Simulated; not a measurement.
## Localised basis functions on fluorite-type CaF2, an end member of the CaF2–CdF2 series (96 atoms)

The cell holds 96 atoms: 32 Ca and 64 F. Cell: a = 10.926 Å, b = 10.926 Å, c = 10.926 Å, α = 90.0°, β = 90.0°, γ = 90.0°. It derives from CaF2 (fluorite-type), repeated 2×2×2. fluorite-type CaF2, 2 x 2 x 2 conventional cells, 0 of 32 Ca sites given to Cd at random (x = 0.000), lattice by Vegard's rule (a = 5.463 A); every coordinate displaced by a Gaussian of 0.09 A.

| Quantity | Value |
| --- | --- |
| method | Kohn-Sham DFT, PBE, PAW (set soft_2), plane waves (and 2 further levels or steps) |
| program | unnamed code |
| settings of one run | cutoff 420 eV, 1×1×1 k-mesh, Fermi-Dirac occupations, smearing width 0.025 eV |
| cost | 7 runs, 3.5 min in all on 8 threads of Intel Xeon Platinum 8488C (Sapphire Rapids), shared host (the runs of this entry) |
| notes | One k-point samples the zone, so gaps and level spacings can miss the band edges. The geometry was built by rule, was displaced at random and isn’t relaxed at this level: its force components are 0.76 eV/Å r.m.s. Only the Γ point is sampled, in a cell whose shortest periodic width is 11 Å. |
| free energy per atom | -1146.5219 eV/atom |
| density | 3.181 g/cm³ |
| pressure | 4.79 GPa |
| r.m.s. force component | 0.7614 eV/Å |
| spacing of highest filled and lowest empty level | 6.343 eV |
| wall time of the 4 DFT runs | 3.4 min |

Against plane waves at 420 eV, the forces differ by 0.51 meV/Å (0.067 %) with support functions medium. Differences between support functions and plane waves include what basis error the plane-wave run still has.

[Hosts, paths, dates, database ids (printed as entryN), source tags and the programs' standing remarks are cut or masked in the printed files.]
